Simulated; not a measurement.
# B on Rh(100): change of the work function, part 4 of 5

Aim: the work function of Rh(100) at several coverages of B (bridge site), and the dipole that each adsorbate carries.

Plane-wave DFT, RPBE, built-in PAW (the session's first sound run).

So far, work function, upper face (eV): step 2 (the clean slab) 4.90; step 3 (37 atoms, coverage 0.111 ML, cell 3x3) 5.06; step 4 (17 atoms, coverage 0.25 ML, cell 2x2) 5.23; step 5 (18 atoms, coverage 0.5 ML, cell 2x2) 5.18.

**6. Adsorbate added, k-mesh 11×11×1, coverage 1 ML**

System of this step: BRh4 (B/Rh(100)). The cell holds 5 atoms: 4 Rh and 1 B. Its edges and angles: a = 2.687 Å, b = 2.687 Å, c = 25.570 Å, α = 90.0°, β = 90.0°, γ = 90.0°. Vacuum lies along c.

Another coverage, to see how the dipoles act on each other as their distance changes.

The input, input.yaml:

```yaml
crystal:
  lattice:
    - [2.6870057685, 0.0, 0.0]
    - [0.0, 2.6870057685, 0.0]
    - [0.0, 0.0, 25.5700982529]
  atoms:
    - { symbol: Rh, position: [0.5, 0.5, 0.3519736182] }
    - { symbol: Rh, position: [0.0, 0.0, 0.4262791599] }
    - { symbol: Rh, position: [0.5, 0.5, 0.5029707461] }
    - { symbol: Rh, position: [0.0, 0.0, 0.5769548638] }
    - { symbol: B, position: [0.5, 0.0, 0.6480263818] }
kpoints:
  mp_grid: { grid: [11, 11, 1] }
hamiltonian:
  xc: rpbe
scf:
  occupations: { method: fermi_dirac, width: 0.1 }
  convergence: { dr2_threshold: 1.0e-08 }
efield:
  axis: 3
  dipole_correction: true
  ramp_position: 0.97
  ramp_width: 0.06
relax:
  f_tol: 0.02
  max_steps: 60
  constraints: [{ sites: [0, 1] }]
output:
  bader: true
  write_potential: true
  write_density: true
  volumetric_format: npy
```

Command:

```
> dft run input.yaml --threads 4 --pin off --max-ram 12288MiB --backend cpu --events-out ev --progress --plain --runs-dir out
```

Numbers of over 12 decimals in the logs are rounded to 6 here.

Log:

```text
[...]
Crystal: 5 atoms, lattice volume = 184.616 Å³
Basis set: ecut = 420 eV, 3649 PW (Γ), exchange–correlation on 36×36×360 points (8 copies of the dense FFT grid, shifted against one another)
Bands: 43, of which v1, the nominal top of the filled ones, is band 36 counted from 1 (35 counted from 0)
Symmetry: 4 space group operations
[...]
- { symbol: Rh, position: [0.5, 0.5, 0.501224] }
    - { symbol: Rh, position: [0.0, 0.0, 0.583805] }
    - { symbol: B, position: [0.5, 0.0, 0.638945] }
--- Bader charges: 5 sites ---
  site symbol  charge [e]  shift [e]
     0     Rh     -0.0462     0.0001
     1     Rh      0.0582     0.0001
     2     Rh     -0.0445     0.0000
     3     Rh     -0.3113     0.0074
     4      B      0.3438     0.0074
  estimated error of the sums over rays = 4.6e-4 e
[key lines of the parts left out:]
SCF converged after 7 iterations
Free energy (F): -25795.482499 eV
Fermi energy:    3.929194 eV
Dipole field:    D = 0.001374 V/Å  (p = 0.001402 e·Å, saw-weighted, corrected)
Work function:   Φ+ = 4.7784 eV   Φ− = 4.8135 eV
```

Wall time 61 s (4 threads of Arm Neoverse V1, shared host); peak memory 0.58 GiB.

The steps of the relaxation:

```csv
step,energy less that of the first step (eV),largest force component (eV/Å)
1,0.0000,2.5045
2,-0.3687,1.4455
3,-0.5064,0.8118
4,-0.5341,0.1628
5,-0.5352,0.0622
6,-0.5355,0.0026
```

The run keeps the 4 symmetry operations that it works with, so distortions that break them were not tested.

The atoms that moved most (Å):

| atom | dx | dy | dz | length |
| --- | --- | --- | --- | --- |
| B5 | 0.000 | 0.000 | -0.232 | 0.232 |
| Rh4 | 0.000 | 0.000 | 0.175 | 0.175 |
| Rh3 | 0.000 | 0.000 | -0.045 | 0.045 |

The relaxed structure:

```cif
data_structure
_symmetry_space_group_name_H-M 'P 1'
_symmetry_Int_Tables_number 1
_cell_length_a 2.6870
_cell_length_b 2.6870
_cell_length_c 25.5701
_cell_angle_alpha 90.000
_cell_angle_beta 90.000
_cell_angle_gamma 90.000
_cell_volume 184.62
loop_
_atom_site_label
_atom_site_type_symbol
_atom_site_fract_x
_atom_site_fract_y
_atom_site_fract_z
_atom_site_occupancy
Rh1 Rh 0.50000 0.50000 0.35197 1
Rh2 Rh 0.00000 0.00000 0.42628 1
Rh3 Rh 0.50000 0.50000 0.50122 1
Rh4 Rh 0.00000 0.00000 0.58381 1
B5 B 0.50000 0.00000 0.63894 1
```

Running mean over 1.9 Å of the planar mean; the ramp of the sawtooth is left out. Table of electron's electrostatic potential energy less the Fermi level by z:

| z (Å) | electron's electrostatic potential energy less the Fermi level (eV) |
| --- | --- |
| 3.0 | 4.81 |
| 3.5 | 4.81 |
| 4.0 | 4.81 |
| 4.5 | 4.81 |
| 5.0 | 4.81 |
| 5.5 | 4.80 |
| 6.0 | 4.76 |
| 6.5 | 4.63 |
| 7.0 | 4.13 |
| 7.5 | 2.00 |
| 8.0 | -3.76 |
| 8.5 | -9.94 |
| 9.0 | -12.5 |
| 9.5 | -12.9 |
| 10.0 | -13.0 |
| 10.5 | -13.2 |
| 11.0 | -13.2 |
| 11.5 | -13.0 |
| 12.0 | -13.0 |
| 12.5 | -13.0 |
| 13.0 | -12.6 |
| 13.5 | -11.0 |
| 14.0 | -10.5 |
| 14.5 | -12.0 |
| 15.0 | -13.4 |
| 15.5 | -13.1 |
| 16.0 | -8.89 |
| 16.5 | -4.06 |
| 17.0 | -1.24 |
| 17.5 | 2.05 |
| 18.0 | 4.04 |
| 18.5 | 4.59 |
| 19.0 | 4.73 |
| 19.5 | 4.77 |
| 20.0 | 4.77 |
| 20.5 | 4.78 |
| 21.0 | 4.78 |
| 21.5 | 4.78 |
| 22.0 | 4.78 |
| 22.5 | 4.78 |

The relaxation took 6 steps and lowered the energy by 0.54 eV; the largest force on the free atoms ends at 0.0026 eV/Å.

The covered face has 4.78 eV, -0.12 eV against the clean one; the bare back face has moved by -0.09 eV, a measure of how thin the slab is.

**7. Work function against coverage**

This step: plane-wave DFT, RPBE, built-in PAW; work function against coverage.

The runs are now put side by side.

Numbers from this step:

```yaml
work_function_of_the_clean_face: 4.902 eV
largest_change_of_the_work_function: 0.3300 eV
```

Table of work function of the covered face by coverage:

```
coverage (adsorbates/nm²)  work function of the covered face (eV)
                     0.00                                    4.90
                     1.54                                    5.06
                     3.46                                    5.23
                     6.93                                    5.18
                    13.85                                    4.78
```

The dipole per adsorbate comes from the change of the cell's dipole. Coverage, by row:

```
coverage (1/nm²)  coverage (ML)  work function (eV)  change (eV)  dipole per adsorbate, positive end outwards (debye)  mean height of the added atoms over the highest substrate atom (Å)
           1.539         0.1111               5.055        0.153                                               -0.262                                                               1.252
           3.463           0.25               5.232         0.33                                               -0.253                                                               1.284
           6.925            0.5               5.178       0.2762                                               -0.119                                                               1.261
           13.85              1               4.778      -0.1237                                                0.007                                                                1.41
```

**8. The slab at 0.25 ML, atoms frozen**

This step: plane-wave DFT, RPBE, built-in PAW.

System of this step: BRh16 (B/Rh(100)). The cell holds 17 atoms: 16 Rh and 1 B. Cell: a = 5.374 Å, b = 5.374 Å, c = 25.570 Å, α = 90.0°, β = 90.0°, γ = 90.0°. Vacuum lies along c.

To see where the charge goes, the covered slab, the bare substrate and the adsorbate layer are each run at the same frozen positions and on the same grid.

The input, input.yaml:

```yaml
crystal:
  lattice:
    - [5.374011537, 0.0, 0.0]
    - [0.0, 5.374011537, 0.0]
    - [0.0, 0.0, 25.5700982529]
  atoms:
    - { symbol: Rh, position: [0.25, 0.25, 0.3519736182] }
    - { symbol: Rh, position: [0.0, 0.0, 0.4262791599] }
    - { symbol: Rh, position: [0.25, 0.2513908415, 0.5030409276] }
    - { symbol: Rh, position: [-0.0120119586, 0.0, 0.580315816] }
    - { symbol: Rh, position: [0.25, 0.75, 0.3519736182] }
    - { symbol: Rh, position: [0.0, 0.5, 0.4262791599] }
    - { symbol: Rh, position: [0.25, 0.7486091585, 0.5030409276] }
    - { symbol: Rh, position: [0.0012890492, 0.5, 0.5775144274] }
    - { symbol: Rh, position: [0.75, 0.25, 0.3519736182] }
    - { symbol: Rh, position: [0.5, 0.0, 0.4262791599] }
    - { symbol: Rh, position: [0.75, 0.2534871057, 0.5026858492] }
    - { symbol: Rh, position: [0.5120119586, 0.0, 0.580315816] }
    - { symbol: Rh, position: [0.75, 0.75, 0.3519736182] }
    - { symbol: Rh, position: [0.5, 0.5, 0.4262791599] }
    - { symbol: Rh, position: [0.75, 0.7465128943, 0.5026858492] }
    - { symbol: Rh, position: [0.4987109508, 0.5, 0.5775144274] }
    - { symbol: B, position: [0.25, 0.0, 0.6305413173] }
kpoints:
  mp_grid: { grid: [6, 6, 1] }
hamiltonian:
  xc: rpbe
scf:
  occupations: { method: fermi_dirac, width: 0.1 }
  convergence: { dr2_threshold: 1.0e-08 }
efield:
  axis: 3
  dipole_correction: true
  ramp_position: 0.97
  ramp_width: 0.06
output:
  write_potential: true
  write_density: true
  volumetric_format: npy
```

Log:

```text
[...]
Crystal: 17 atoms, lattice volume = 738.464 Å³
Basis set: ecut = 420 eV, 14373 PW (Γ)
Bands: 165, of which v1, the nominal top of the filled ones, is band 138 counted from 1 (137 counted from 0)
Symmetry: 4 space group operations
[...]
k-points: 16 of 36
[...]
SCF iter   1: F=—  HF=-102714.909006 eV  |F-HF|=—  |Δ(HF+E_count)|=         —  Δρ=6.51e-3  dr2=5.10e-1  ethr=1.77e-3  p=-0.043 e·Å  D=-1.05e-2 V/Å  ΔV_dip=0.27 eV  dr2_dipole=1.01e-1  V_vac-E_F(+/−)=4.96/4.69 eV  ⟨swp⟩=7.9  Hψ=11175  notcnv=0  defer=58
[...]
SCF iter  10: F=-102714.890198 eV  HF=-102714.890198 eV  |F-HF|=1.71e-8  |Δ(HF+E_count)|=   9.19e-8  Δρ=7.56e-7  dr2=6.80e-9  ethr=3.64e-12  p=-0.053 e·Å  D=-1.29e-2 V/Å  ΔV_dip=0.33 eV  dr2_dipole=6.49e-11  V_vac-E_F(+/−)=5.23/4.90 eV  ⟨swp⟩=16.8  Hψ=8458  notcnv=0
SCF 1 converged in 10 iterations: F = -102714.890198 eV  dr2 = 6.80e-9
[...]
WARN: The output density's exchange-correlation potential varies sharply where the density is thin. Do not read a vacuum level from v_tot or v_xc, or from such a field of the output density. On a cell that repeats whose density bears no net charge and no dipole along the vacuum's axis use v_es (v_loc + v_h of the components); under efield.dipole_correction with no amplitude use v_es + v_field, which holds any externa [...]
SCF converged after 10 iterations
Free energy (F): -102714.890198 eV
[...]
Internal energy: -102713.927911 eV  (E = F + TS)
E sigma→0 (E₀):  -102714.409054 eV
Entropy (-TS):   -0.962287 eV (-56.605 meV/atom)
Fermi energy:    3.267606 eV
Dipole field:    D = -0.012866 V/Å  (p = -0.052507 e·Å, saw-weighted, corrected)
Work function:   Φ+ = 5.2320 eV   Φ− = 4.9030 eV
[...]
--- Band table (eV; the first three rows and the last of 16) ---
  k-point 0: bands = [... 134 lower, 3.4279, 3.5303, 3.5540, 3.6319, 3.6476, 3.6818, 3.7382, 3.8882, ... 23 higher]
  k-point 1: bands = [... 134 lower, 3.3656, 3.4270, 3.5012, 3.5355, 3.5483, 3.5802, 3.7109, 3.7968, ... 23 higher]
  k-point 2: bands = [... 134 lower, 3.1145, 3.1844, 3.2773, 3.3416, 3.3812, 3.5664, 3.5998, 3.6243, ... 23 higher]
  k-point 15: bands = [... 134 lower, 2.3240, 2.4366, 2.4824, 2.6366, 2.8387, 2.8401, 2.9489, 2.9941, ... 23 higher]
```

Wall time 94 s (4 threads); peak memory 3.5 GiB.

The column dr2 measures how far the density is from self-consistency, as an energy; F and HF (Harris–Foulkes) agree once it is small.

This step gave:

```yaml
energy_at_zero_smearing: -102714.4091 eV
work_function_upper_face: 5.232 eV
work_function_lower_face: 4.903 eV
dipole_along_the_normal: -0.05251 e·Å
step_between_the_vacuum_levels: 0.3290 eV
```

The work function of the upper face is 5.23 eV.

**9. The substrate of the 0.25 ML cell alone**

System of this step: B/Rh(100), substrate alone, atoms held. The cell holds 16 atoms: 16 Rh. Its edges and angles: a = 5.374 Å, b = 5.374 Å, c = 25.570 Å, α = 90.0°, β = 90.0°, γ = 90.0°. Vacuum lies along c.

The second part, atoms unmoved.

input.yaml: that of step 8 with these lines changed.

```diff
@@ -22,3 +22,2 @@
     - { symbol: Rh, position: [0.4987109508, 0.5, 0.5775144274] }
-    - { symbol: B, position: [0.25, 0.0, 0.6305413173] }
 kpoints:
```

Log:

```text
[...]
Crystal: 16 atoms, lattice volume = 738.464 Å³
Basis set: ecut = 420 eV, 14373 PW (Γ)
Bands: 164, of which v1, the nominal top of the filled ones, is band 136 counted from 1 (135 counted from 0)
Symmetry: 4 space group operations
[...]
k-points: 16 of 36
[...]
SCF iter   1: F=—  HF=-102558.329431 eV  |F-HF|=—  |Δ(HF+E_count)|=         —  Δρ=5.44e-3  dr2=5.10e-1  ethr=1.77e-3  p=-0.004 e·Å  D=-9.22e-4 V/Å  ΔV_dip=0.02 eV  dr2_dipole=3.21e-2  V_vac-E_F(+/−)=4.71/4.68 eV  ⟨swp⟩=7.5  Hψ=10848  notcnv=0  defer=63
[...]
SCF iter  10: F=-102558.317711 eV  HF=-102558.317711 eV  |F-HF|=3.64e-10  |Δ(HF+E_count)|=   9.49e-9  Δρ=7.02e-7  dr2=4.14e-9  ethr=3.68e-12  p=-0.000 e·Å  D=-5.11e-5 V/Å  ΔV_dip=0.00 eV  dr2_dipole=7.83e-11  V_vac-E_F(+/−)=4.89/4.89 eV  ⟨swp⟩=22.3  Hψ=8676  notcnv=0
SCF 1 converged in 10 iterations: F = -102558.317711 eV  dr2 = 4.14e-9
[...]
SCF converged after 10 iterations
Free energy (F): -102558.317711 eV
[...]
Internal energy: -102557.287210 eV  (E = F + TS)
E sigma→0 (E₀):  -102557.802460 eV
Entropy (-TS):   -1.030501 eV (-64.406 meV/atom)
Fermi energy:    3.262615 eV
Dipole field:    D = -0.000045 V/Å  (p = -0.000183 e·Å, saw-weighted, corrected)
Work function:   Φ+ = 4.8886 eV   Φ− = 4.8874 eV
[...]
--- Band table (eV; the first three rows and the last of 16) ---
  k-point 0: bands = [... 132 lower, 3.2590, 3.5314, 3.5400, 3.6549, 3.6699, 3.6808, 3.6882, 3.7425, ... 24 higher]
  k-point 1: bands = [... 132 lower, 3.4126, 3.4306, 3.4432, 3.4647, 3.5551, 3.5611, 3.5794, 3.5945, ... 24 higher]
  k-point 2: bands = [... 132 lower, 3.1672, 3.1853, 3.3152, 3.3282, 3.3617, 3.3653, 3.5060, 3.6335, ... 24 higher]
  k-point 15: bands = [... 132 lower, 2.3331, 2.3407, 2.4247, 2.4657, 2.8744, 2.8769, 2.8799, 2.9657, ... 24 higher]
```

The job ended after 88 s (4 threads; peak memory 3.4 GiB; 5.7 min of CPU time).

Numbers from this step:

```yaml
energy_at_zero_smearing: -102557.8025 eV
work_function_upper_face: 4.889 eV
dipole_along_the_normal: -1.83e-4 e·Å
```

The work function of the upper face is 4.89 eV.

**10. The adsorbate layer of the 0.25 ML cell alone**

System of this step: B/Rh(100), adsorbate layer alone, atoms held. The cell holds 1 atom: 1 B. Its edges and angles: a = 5.374 Å, b = 5.374 Å, c = 25.570 Å, α = 90.0°, β = 90.0°, γ = 90.0°. Vacuum lies along c.

The third part; a free layer of atoms may carry a moment, so spin is on.

input.yaml, the sections that differ from step 9:

```yaml
crystal:
  lattice:
    - [5.374011537, 0.0, 0.0]
    - [0.0, 5.374011537, 0.0]
    - [0.0, 0.0, 25.5700982529]
  atoms:
    - { symbol: B, position: [0.25, 0.0, 0.6305413173], spin: 1.0 }
magnetization:
  spin_polarized: true
# kpoints, hamiltonian, scf, efield, output: as in step 9
```

Log:

```text
[...]
Crystal: 1 atoms, lattice volume = 738.464 Å³
Basis set: ecut = 420 eV, 14373 PW (Γ)
Bands: 6, of which v1, the nominal top of the filled ones, is band 2 counted from 1 (1 counted from 0)
Symmetry: 8 space group operations
k-points: 10 of 36
[...]
Starting moments: Σ|m| = 1 μB on 1 of 1 site
[...]
SCF iter   6: F=—  HF=-151.190772 eV  |F-HF|=—  |Δ(HF+E_count)|=   5.98e-4  Δρ=2.01e-4 (↑2.01e-4 ↓1.32e-4)  dr2=4.27e-5  dr2_m=1.85e-4  M=1.000 μB ∫|m|=1.000 μB  β_m=1.20  ethr=1.74e-6  p=0.000 e·Å  D=2.39e-7 V/Å  ΔV_dip=-0.00 eV  dr2_dipole=5.06e-14  V_vac-E_F(+/−)=4.10/4.10 eV  ⟨swp⟩=2.4  Hψ=162  notcnv=0
[...]
spin-set hold released at iteration 6 (site moments contracting): the magnetisation degrees of freedom join the quasi-Newton model from the next iteration; the mixer history was flushed
SCF iter   7: F=—  HF=-151.192212 eV  |F-HF|=—  |Δ(HF+E_count)|=   1.44e-3  Δρ=5.14e-4 (↑5.14e-4 ↓2.83e-5)  dr2=1.76e-3  dr2_m=4.06e-4  M=1.000 μB ∫|m|=1.000 μB  β_m=1.20  ethr=1.42e-6  p=0.000 e·Å  D=1.92e-7 V/Å  ΔV_dip=-0.00 eV  dr2_dipole=4.75e-14  V_vac-E_F(+/−)=4.10/4.10 eV  ⟨swp⟩=3.0  Hψ=221  notcnv=0
density mixer auto → broyden: no gap read (density of states about μ 2.43 of a free-electron gas's, 8 screened modes)
SCF iter   8: F=—  HF=-151.192765 eV  |F-HF|=—  |Δ(HF+E_count)|=   5.53e-4  Δρ=1.11e-3 (↑1.11e-3 ↓3.47e-4)  dr2=1.08e-2  dr2_m=1.60e-3  M=1.000 μB ∫|m|=1.000 μB  β_m=1.20  ethr=1.42e-6  p=0.000 e·Å  D=9.68e-8 V/Å  ΔV_dip=-0.00 eV  dr2_dipole=2.43e-15  V_vac-E_F(+/−)=4.09/4.09 eV  ⟨swp⟩=4.0  Hψ=361  notcnv=0  κ⁻¹=1.0e0(r=1)
[...]
SCF iter  21: F=-151.206076 eV  HF=-151.206076 eV  |F-HF|=9.51e-10  |Δ(HF+E_count)|=   7.45e-9  Δρ=1.66e-8 (↑1.66e-8 ↓7.90e-9)  dr2=5.81e-12  dr2_m=4.87e-13  M=0.998 μB ∫|m|=1.002 μB  ethr=2.34e-12  p=0.000 e·Å  D=7.90e-8 V/Å  ΔV_dip=-0.00 eV  dr2_dipole=6.82e-18  V_vac-E_F(+/−)=3.97/3.97 eV  ⟨swp⟩=1.0  Hψ=371  notcnv=0
SCF 1 converged in 21 iterations: F = -151.206076 eV  dr2 = 5.81e-12
[...]
at 3 of the mixer's solves, the last at iteration 10, it left a direction of its history that read negative out of its fit and stepped the other way along it
[...]
this state was not tested for a lower state beside it, because the mixer in use, unlike msr1, does not test its closes by its own steps (another_mixer; see scf.mixing.algorithm and scf.lower_state_search)
SCF converged after 21 iterations
an eigenvalue changed by more than its tolerance at an iteration that met the thresholds in force, so the SCF went on 2 times, its first undamped step at iteration 20: the last check found none over its tolerance
Magnetization: 0.9981 μB (1.9991 up, 1.0009 down)
Absolute magnetization: 1.0017 μB (∫|ρ↑−ρ↓|, with the PAW one-centre terms)
[...]
Per-site moments (μB) at R_I (Å): [(0.946658, 2.216780)]
Free energy (F): -151.206076 eV
[...]
Internal energy: -151.086744 eV  (E = F + TS)
E sigma→0 (E₀):  -151.146410 eV
Entropy (-TS):   -0.119332 eV (-119.332 meV/atom)
Fermi energy:    -3.815393 eV
Dipole field:    D = 0.000000 V/Å  (p = 0.000000 e·Å, saw-weighted, corrected)
Work function:   Φ+ = 3.9702 eV   Φ− = 3.9702 eV
[...]
--- Band table (eV; the first three rows and the last of 20) ---
[...]
```

Elapsed: 6.7 s, on 4 threads; peak memory 0.71 GiB; 24 s of CPU time.

Numbers from this step:

```
energy at zero smearing   : -151.1464 eV
total moment              : 0.9981 μB
site moments              : 0.9467 μB
work function, upper face : 3.970 eV
dipole along the normal   : 3.15e-7 e·Å
```

Site moment by atom:

| atom | site moment (μB) |
| --- | --- |
| B1 | 0.947 |

The free layer carries a moment of 1.0 μB a cell.

**11. Where the charge went at 0.25 ML**

This step: plane-wave DFT, RPBE, built-in PAW; density difference on adsorption.

The densities of the parts are taken from that of the whole and averaged over planes; the first moment of what is left gives the step in the potential.

Numbers from this step:

```yaml
largest_charge_moved: -0.003237 e/Å²
potential_step_from_the_moved_charge: 0.3277 eV
```

The electron density difference oscillates, so the rows of the table below give means over windows of 0.5 Å about each position, cut where the curve ends. Its maxima inside the range that stand out by 2 % of the span (Å: e/Å³): 10.09: 2.2e-4, 10.94: 1.8e-4, 12.50: 0.00138, 13.21: 0.00249, 14.77: 0.00102, 15.77: 0.0102. Its minima: 10.65: -1.3e-4, 11.93: -5.3e-4, 12.93: -5.1e-4, 14.21: -0.00507, 15.20: -0.00356, 16.34: -0.00246.

Planar mean, whole system less its parts. Table of electron density difference by z; means over each step:

```csv
z (Å),electron density difference (e/Å³)
4.5,5.3e-7
5.0,1.5e-6
5.5,3.8e-6
6.0,8.5e-6
6.5,1.8e-5
7.0,3.4e-5
7.5,3.7e-5
8.0,-9.5e-6
8.5,-2.8e-5
9.0,-1.4e-4
9.5,-1.1e-4
10.0,1.5e-4
10.5,1.6e-5
11.0,9.1e-5
11.5,-5.9e-5
12.0,-3.7e-4
12.5,7.3e-4
13.0,7.4e-4
13.5,8.6e-4
14.0,-0.00394
14.5,-0.00250
15.0,-0.00159
15.5,0.00497
16.0,0.00355
16.5,-0.00179
17.0,-6.2e-4
17.5,-4.7e-5
18.0,6.4e-6
18.5,6.0e-7
19.0,-3.4e-6
19.5,-3.0e-6
20.0,-1.6e-6
20.5,-7.2e-7
```

Planar mean, whole system less its parts. Electrons moved below z against z:

```csv
z (Å),electrons moved below z (e/Å²)
4,1.2e-7
5,7.9e-7
6,5.4e-6
7,2.6e-5
8,5.2e-5
9,-8.5e-6
10,-5.8e-5
11,2.0e-5
12,-1.5e-4
13,1.9e-4
14,-9.9e-5
15,-0.00250
16,0.00141
17,7.4e-5
18,3.5e-6
19,3.6e-6
20,7.8e-7
21,1.0e-7
```

(Part 4 of 5 ends here.)

[Logs are printed without paths, hosts, clocks, repeated set-up lines and the standing remarks that a program may print on its own settings, such as how far it seeks lower states.]

[Hosts, paths, dates, database ids (printed as entryN), source tags and the programs' standing remarks are cut or masked in the printed files.]

[Maps of the electrostatic potential energy from the program leave out the sawtooth potential of an applied field or a dipole correction, so their vacuum need not be flat; planar profiles and work functions include it.]
